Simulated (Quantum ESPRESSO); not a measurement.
# Carriers in InP, part 2 of 5

Aim: where do the bands of InP have their extrema, how heavy are electrons and holes, and what Seebeck coefficient follows?

Quantum ESPRESSO 7.5; DFT PBEsol, scalar-relativistic, plane waves, GBRV ultrasoft pseudopotentials.

So far, gap on the ground-state mesh (eV): step 2 (a first look on a coarse mesh) 0.566.

## (3) Relaxation

Gaps and masses hang on the geometry, which is therefore relaxed at this level first.

The input, relax.in:

```
&CONTROL
  calculation   = 'vc-relax'
  prefix        = 'x'
  outdir        = './tmp'
  pseudo_dir    = './pseudo'
  tprnfor       = .true.
  tstress       = .true.
  forc_conv_thr = 2.0d-05
  etot_conv_thr = 1.0d-07
  nstep         = 40
/
&SYSTEM
  ibrav       = 0
  nat         = 2
  ntyp        = 2
  ecutwfc     = 40.0
  ecutrho     = 240.0
  occupations = 'fixed'
  nbnd        = 11
/
&ELECTRONS
  conv_thr         = 1.0d-11
  mixing_beta      = 0.7
  electron_maxstep = 100
/
&IONS
/
&CELL
  press_conv_thr = 0.1
/
ATOMIC_SPECIES
 In    114.8180  In.upf
 P      30.9738  P.upf
CELL_PARAMETERS angstrom
     0.000000000    2.934500000    2.934500000
     2.934500000    0.000000000    2.934500000
     2.934500000    2.934500000    0.000000000
ATOMIC_POSITIONS crystal
 In     0.000000000   0.000000000   0.000000000
 P      0.250000000   0.250000000   0.250000000
K_POINTS automatic
 10 10 10 0 0 0
```

Started as:

```
$ OMP_NUM_THREADS=1 mpirun -n 4 pw.x -nk 4 -in relax.in > relax.out
```

The program printed:

```text
[banner, memory and clock lines left out]
Program PWSCF v.7.5

     Message from routine setup:
     using ibrav=0 with symmetry is DISCOURAGED, use correct ibrav instead

     G-vector sticks info

     bravais-lattice index     =            0
     lattice parameter (alat)  =       7.8424  a.u.
     unit-cell volume          =     341.0585 (a.u.)^3
     number of atoms/cell      =            2
     number of atomic types    =            2
     number of electrons       =        18.00
     number of Kohn-Sham states=           11
     kinetic-energy cutoff     =      40.0000  Ry
     charge density cutoff     =     240.0000  Ry
     scf convergence threshold =      1.0E-11
     mixing beta               =       0.7000
     number of iterations used =            8  plain     mixing
     energy convergence thresh.=      1.0E-07
     force convergence thresh. =      2.0E-05
     press convergence thresh. =      1.0E-01
     Exchange-correlation= SLA  PW   PSX  PSC
                           (   1   4  10   8   0   0   0)
     nstep                     =           40

     celldm(1)=   7.842382  celldm(2)=   0.000000  celldm(3)=   0.000000
     celldm(4)=   0.000000  celldm(5)=   0.000000  celldm(6)=   0.000000

     crystal axes: (cart. coord. in units of alat)
               a(1) = (   0.000000   0.707107   0.707107 )
               a(2) = (   0.707107   0.000000   0.707107 )
               a(3) = (   0.707107   0.707107   0.000000 )

     reciprocal axes: (cart. coord. in units 2 pi/alat)
               b(1) = ( -0.707107  0.707107  0.707107 )
               b(2) = (  0.707107 -0.707107  0.707107 )
               b(3) = (  0.707107  0.707107 -0.707107 )

     PseudoPot. # 1 for In read from file:
     ./pseudo/In.upf
     Pseudo is Ultrasoft + core correction, Zval = 13.0
     Using radial grid of  889 points,  6 beta functions with:
                l(1) =   0
                l(2) =   0
                l(3) =   1
                l(4) =   1
                l(5) =   2
                l(6) =   2
     Q(r) pseudized with  6 coefficients,  rinner =    1.400   1.400   1.400
                                                       1.400   1.400

     PseudoPot. # 2 for P  read from file:
     ./pseudo/P.upf
     Pseudo is Ultrasoft + core correction, Zval =  5.0
     Using radial grid of  903 points,  6 beta functions with:
                l(1) =   0
                l(2) =   0
                l(3) =   1
                l(4) =   1
                l(5) =   2
                l(6) =   2
     Q(r) pseudized with  8 coefficients,  rinner =    1.300   1.300   1.300
                                                       1.300   1.300

     atomic species   valence    mass     pseudopotential
     In               13.00   114.81800     In( 1.00)
     P                 5.00    30.97380     P ( 1.00)

     24 Sym. Ops. (no inversion) found

   Cartesian axes

     site n.     atom                  positions (alat units)
         1        In     tau(   1) = (   0.0000000   0.0000000   0.0000000  )
         2        P      tau(   2) = (   0.3535534   0.3535534   0.3535534  )

     number of k points=    47
                       cart. coord. in units 2pi/alat
        k(    1) = (   0.0000000   0.0000000   0.0000000), wk =   0.0020000
        k(    2) = (   0.0707107   0.0707107  -0.0707107), wk =   0.0160000
        k(    3) = (   0.1414214   0.1414214  -0.1414214), wk =   0.0160000
        k(    4) = (   0.2121320   0.2121320  -0.2121320), wk =   0.0160000
        k(    5) = (   0.2828427   0.2828427  -0.2828427), wk =   0.0160000
        k(    6) = (  -0.3535534  -0.3535534   0.3535534), wk =   0.0080000
        k(    7) = (   0.1414214  -0.0000000   0.0000000), wk =   0.0120000
        k(    8) = (   0.2121320   0.0707107  -0.0707107), wk =   0.0480000
        k(    9) = (   0.2828427   0.1414214  -0.1414214), wk =   0.0480000
        k(   10) = (   0.3535534   0.2121320  -0.2121320), wk =   0.0480000
        k(   11) = (  -0.2828427  -0.4242641   0.4242641), wk =   0.0480000
        k(   12) = (  -0.2121320  -0.3535534   0.3535534), wk =   0.0480000
        k(   13) = (  -0.1414214  -0.2828427   0.2828427), wk =   0.0480000
        k(   14) = (  -0.0707107  -0.2121320   0.2121320), wk =   0.0480000
        k(   15) = (   0.0000000  -0.1414214   0.1414214), wk =   0.0240000
        k(   16) = (   0.2828427  -0.0000000   0.0000000), wk =   0.0120000
[...]
Dense  grid:    21547 G-vectors     FFT dimensions: (  40,  40,  40)

     Smooth grid:    11575 G-vectors     FFT dimensions: (  32,  32,  32)

     Initial potential from superposition of free atoms

     starting charge      16.4998, renormalised to      18.0000
     Starting wfcs are   13 randomized atomic wfcs

     per-process dynamical memory:    38.2 Mb

     Self-consistent Calculation

     iteration #  1     ecut=    40.00 Ry     beta= 0.70
     Davidson diagonalization with overlap
     ethr =  1.00E-02,  avg # of iterations =  3.1

     total energy              =    -147.42085058 Ry
     estimated scf accuracy    <       2.53715877 Ry

     iteration #  2     ecut=    40.00 Ry     beta= 0.70
     Davidson diagonalization with overlap
     ethr =  1.00E-02,  avg # of iterations =  2.0

     total energy              =    -148.42837518 Ry
     estimated scf accuracy    <       1.40364600 Ry

     iteration #  3     ecut=    40.00 Ry     beta= 0.70
     Davidson diagonalization with overlap
     ethr =  7.80E-03,  avg # of iterations =  2.0

     total energy              =    -148.68938359 Ry
     estimated scf accuracy    <       0.01608256 Ry

     iteration #  4     ecut=    40.00 Ry     beta= 0.70
     Davidson diagonalization with overlap
     ethr =  8.93E-05,  avg # of iterations =  2.5

     total energy              =    -148.69344555 Ry
     estimated scf accuracy    <       0.00036665 Ry

     iteration #  5     ecut=    40.00 Ry     beta= 0.70
     Davidson diagonalization with overlap
     c_bands:  1 eigenvalues not converged
     ethr =  2.04E-06,  avg # of iterations =  6.3

     total energy              =    -148.69360048 Ry
     estimated scf accuracy    <       0.00001475 Ry

     iteration #  6     ecut=    40.00 Ry     beta= 0.70
     Davidson diagonalization with overlap
     ethr =  8.20E-08,  avg # of iterations =  5.3

     total energy              =    -148.69360858 Ry
     estimated scf accuracy    <       0.00000073 Ry

     iteration #  7     ecut=    40.00 Ry     beta= 0.70
     Davidson diagonalization with overlap
     ethr =  4.07E-09,  avg # of iterations =  4.6

     total energy              =    -148.69360919 Ry
[...]
1.300   1.300

     atomic species   valence    mass     pseudopotential
     In               13.00   114.81800     In( 1.00)
     P                 5.00    30.97380     P ( 1.00)

     24 Sym. Ops. (no inversion) found

   Cartesian axes

     site n.     atom                  positions (alat units)
         1        In     tau(   1) = (  -0.0000000   0.0000000   0.0000000  )
         2        P      tau(   2) = (   0.3529454   0.3529454   0.3529454  )

     number of k points=    47
                       cart. coord. in units 2pi/alat
[...]
k(   40) = (   0.0000000  -0.2833300   0.4249949), wk =   0.0480000
        k(   41) = (  -0.1416650  -0.5666599   0.7083249), wk =   0.0480000
        k(   42) = (  -0.0708325  -0.4958274   0.6374924), wk =   0.0960000
        k(   43) = (   0.0000000  -0.4249949   0.5666599), wk =   0.0480000
        k(   44) = (  -0.7083249   0.1416650   0.0000000), wk =   0.0240000
        k(   45) = (  -0.1416650  -0.4249949   0.7083249), wk =   0.0480000
        k(   46) = (  -0.0708325  -0.3541624   0.6374924), wk =   0.0480000
        k(   47) = (  -0.7083249   0.2833300   0.0000000), wk =   0.0240000

     Dense  grid:    21331 G-vectors     FFT dimensions: (  40,  40,  40)

     Smooth grid:    11575 G-vectors     FFT dimensions: (  32,  32,  32)

     Initial potential from superposition of free atoms

     starting charge      16.4998, renormalised to      18.0000
     Starting wfcs are   13 randomized atomic wfcs

     per-process dynamical memory:    43.6 Mb

     Self-consistent Calculation

[...]
c_bands:  1 eigenvalues not converged
     c_bands:  1 eigenvalues not converged
[...]
total energy              =    -148.69356464 Ry
[...]
iteration #  9     ecut=    40.00 Ry     beta= 0.70
     Davidson diagonalization with overlap
     ethr =  4.37E-11,  avg # of iterations =  5.8

     total energy              =    -148.69356465 Ry
     estimated scf accuracy    <       0.00000001 Ry

     iteration # 10     ecut=    40.00 Ry     beta= 0.70
     Davidson diagonalization with overlap
     ethr =  4.37E-11,  avg # of iterations =  2.0

     total energy              =    -148.69356466 Ry
     estimated scf accuracy    <          7.1E-10 Ry

     iteration # 11     ecut=    40.00 Ry     beta= 0.70
     Davidson diagonalization with overlap
     ethr =  3.97E-12,  avg # of iterations =  2.7

     total energy              =    -148.69356466 Ry
     estimated scf accuracy    <          8.3E-11 Ry

     iteration # 12     ecut=    40.00 Ry     beta= 0.70
     Davidson diagonalization with overlap
     ethr =  4.63E-13,  avg # of iterations =  3.9

     total energy              =    -148.69356466 Ry
     estimated scf accuracy    <          2.4E-11 Ry

     iteration # 13     ecut=    40.00 Ry     beta= 0.70
     Davidson diagonalization with overlap
     ethr =  1.34E-13,  avg # of iterations =  2.8

     total energy              =    -148.69356466 Ry
     estimated scf accuracy    <          4.2E-13 Ry

     iteration # 14     ecut=    40.00 Ry     beta= 0.70
     Davidson diagonalization with overlap
     ethr =  1.00E-13,  avg # of iterations =  1.0

     total energy              =    -148.69356466 Ry
     estimated scf accuracy    <          4.4E-13 Ry

     iteration # 15     ecut=    40.00 Ry     beta= 0.70
     Davidson diagonalization with overlap
     ethr =  1.00E-13,  avg # of iterations =  1.0

     total energy              =    -148.69356466 Ry
     estimated scf accuracy    <          1.0E-13 Ry

     iteration # 16     ecut=    40.00 Ry     beta= 0.70
     Davidson diagonalization with overlap
     ethr =  1.00E-13,  avg # of iterations =  1.0

     End of self-consistent calculation

          k = 0.0000 0.0000 0.0000 (  1459 PWs)   bands (ev):

[...]
k = 0.0000-0.1417 0.1417 (  1438 PWs)   bands (ev):

[...]
k = 0.2833 0.0000-0.0000 (  1463 PWs)   bands (ev):

[...]
k = 0.3542 0.0708-0.0708 (  1444 PWs)   bands (ev):

[...]
k = 0.4250 0.1417-0.1417 (  1447 PWs)   bands (ev):

[...]
k = 0.0000-0.2833 0.2833 (  1432 PWs)   bands (ev):

[...]
k = 0.4250 0.0000-0.0000 (  1443 PWs)   bands (ev):

[...]
k = 0.4958 0.0708-0.0708 (  1449 PWs)   bands (ev):

[...]
k = 0.5667 0.0000-0.0000 (  1451 PWs)   bands (ev):

[...]
k = 0.0000-0.5667 0.5667 (  1450 PWs)   bands (ev):

[...]
k =-0.7083 0.0000 0.0000 (  1428 PWs)   bands (ev):

[...]
k = 0.2833 0.1417 0.0000 (  1445 PWs)   bands (ev):

[...]
k = 0.3542 0.2125-0.0708 (  1444 PWs)   bands (ev):

[...]
k =-0.2125-0.3542 0.4958 (  1452 PWs)   bands (ev):

[...]
k = 0.4250 0.1417-0.0000 (  1443 PWs)   bands (ev):

[...]
k =-0.2125-0.4958 0.6375 (  1460 PWs)   bands (ev):

[...]
k =-0.1417-0.4250 0.5667 (  1455 PWs)   bands (ev):

[...]
k =-0.0708-0.3542 0.4958 (  1454 PWs)   bands (ev):

[...]
k = 0.0000-0.2833 0.4250 (  1459 PWs)   bands (ev):

    -7.3848  -7.2139  -7.1978  -7.1182  -7.0942  -2.9850   2.0398   4.0620
     5.5323  10.2351  11.2295

          k =-0.1417-0.5667 0.7083 (  1453 PWs)   bands (ev):

    -7.4259  -7.1799  -7.1697  -7.1443  -7.0786  -2.5785   1.5856   4.3547
     4.6178   9.2827   9.8189

          k =-0.0708-0.4958 0.6375 (  1459 PWs)   bands (ev):

    -7.4244  -7.1875  -7.1669  -7.1371  -7.0838  -2.2836   1.2658   3.8319
     4.5463   9.5733  10.6587

          k = 0.0000-0.4250 0.5667 (  1455 PWs)   bands (ev):

    -7.4128  -7.1997  -7.1718  -7.1264  -7.0922  -2.2837   1.2879   3.5072
     4.7778   9.8291  11.6621

          k =-0.7083 0.1417 0.0000 (  1448 PWs)   bands (ev):

    -7.4395  -7.1700  -7.1626  -7.1461  -7.0764  -2.2118   1.1227   4.2974
     4.2977   9.1641   9.6375

          k =-0.1417-0.4250 0.7083 (  1452 PWs)   bands (ev):

    -7.4104  -7.2021  -7.1726  -7.1281  -7.0897  -2.4246   1.4488   3.7909
     4.6048  10.6720  10.8885

          k =-0.0708-0.3542 0.6375 (  1450 PWs)   bands (ev):

    -7.4123  -7.2032  -7.1683  -7.1259  -7.0925  -2.2505   1.2794   3.6635
     4.4021  10.7759  11.2574

          k =-0.7083 0.2833 0.0000 (  1446 PWs)   bands (ev):

    -7.4200  -7.1959  -7.1639  -7.1313  -7.0885  -2.1649   1.2095   3.9499
     3.9736  10.5900  10.8696

     highest occupied, lowest unoccupied level (ev):     6.9029    7.5001

!    total energy              =    -148.69356466 Ry
     estimated scf accuracy    <          3.3E-14 Ry

     The total energy is the sum of the following terms:
     one-electron contribution =     -55.64787547 Ry
     hartree contribution      =      39.99521412 Ry
     xc contribution           =     -43.28844928 Ry
     ewald contribution        =     -89.75245402 Ry

     convergence has been achieved in  16 iterations

     Forces acting on atoms (cartesian axes, Ry/au):

     atom    1 type  1   force =    -0.00000000    0.00000000    0.00000000
     atom    2 type  2   force =    -0.00000000    0.00000000    0.00000000

     Total force =     0.000000     Total SCF correction =     0.000000

     Computing stress (Cartesian axis) and pressure

          total   stress  (Ry/bohr**3)                   (kbar)     P=        0.12
   0.00000080  -0.00000000  -0.00000000            0.12       -0.00       -0.00
  -0.00000000   0.00000080   0.00000000           -0.00        0.12        0.00
  -0.00000000   0.00000000   0.00000080           -0.00        0.00        0.12

     XML data file, charge density, pseudopotentials, collected wavefunctions
```

Elapsed: 18 s, on 4 MPI ranks of Intel Xeon Platinum 8488C (Sapphire Rapids), shared host; peak memory 0.08 GiB.

The steps of the relaxation:

```csv
step,energy less that of the first step (eV),largest force (eV/Å),volume (Å³)
1,0.0000,0.0000,50.54
2,-0.0002,0.0000,50.45
3,-0.0003,0.0000,50.32
4,-0.0003,0.0000,50.28
5,-0.0003,0.0000,50.28
6,0.0006,0.0000,50.28
```

```csv
"conventional cell, symmetrised",before,after,change
a (Å),5.869,5.859,-0.2 %
b (Å),5.869,5.859,-0.2 %
c (Å),5.869,5.859,-0.2 %
volume (Å³/atom),25.27,25.14,-0.5 %
```

The relaxed structure:

```xyz
2
Lattice="0.0000 2.9295 2.9295 2.9295 0.0000 2.9295 2.9295 2.9295 0.0000" Properties=species:S:1:pos:R:3 pbc="T T T"
In    0.0000    0.0000    0.0000
P     1.4647    1.4647    1.4647
```

This step gave:

| Quantity | Value |
| --- | --- |
| free energy | -2023.0790 eV |
| energy per atom | -1011.5395 eV |
| volume per atom | 25.14 Å³ |
| pressure | 0.01200 GPa |
| gap on the ground-state mesh | 0.5972 eV |

The cell shrank by 0.5 % in volume.

(Continued in part 3 of 5.)

[Launcher and loader lines and one remark on files are left out of these logs.]

[Logs are printed without paths, hosts, clocks, repeated set-up lines and the standing remarks that a program may print on its own settings, such as how far it seeks lower states.]

[Hosts, paths, dates, database ids (printed as entryN), source tags and the programs' standing remarks are cut or masked in the printed files.]
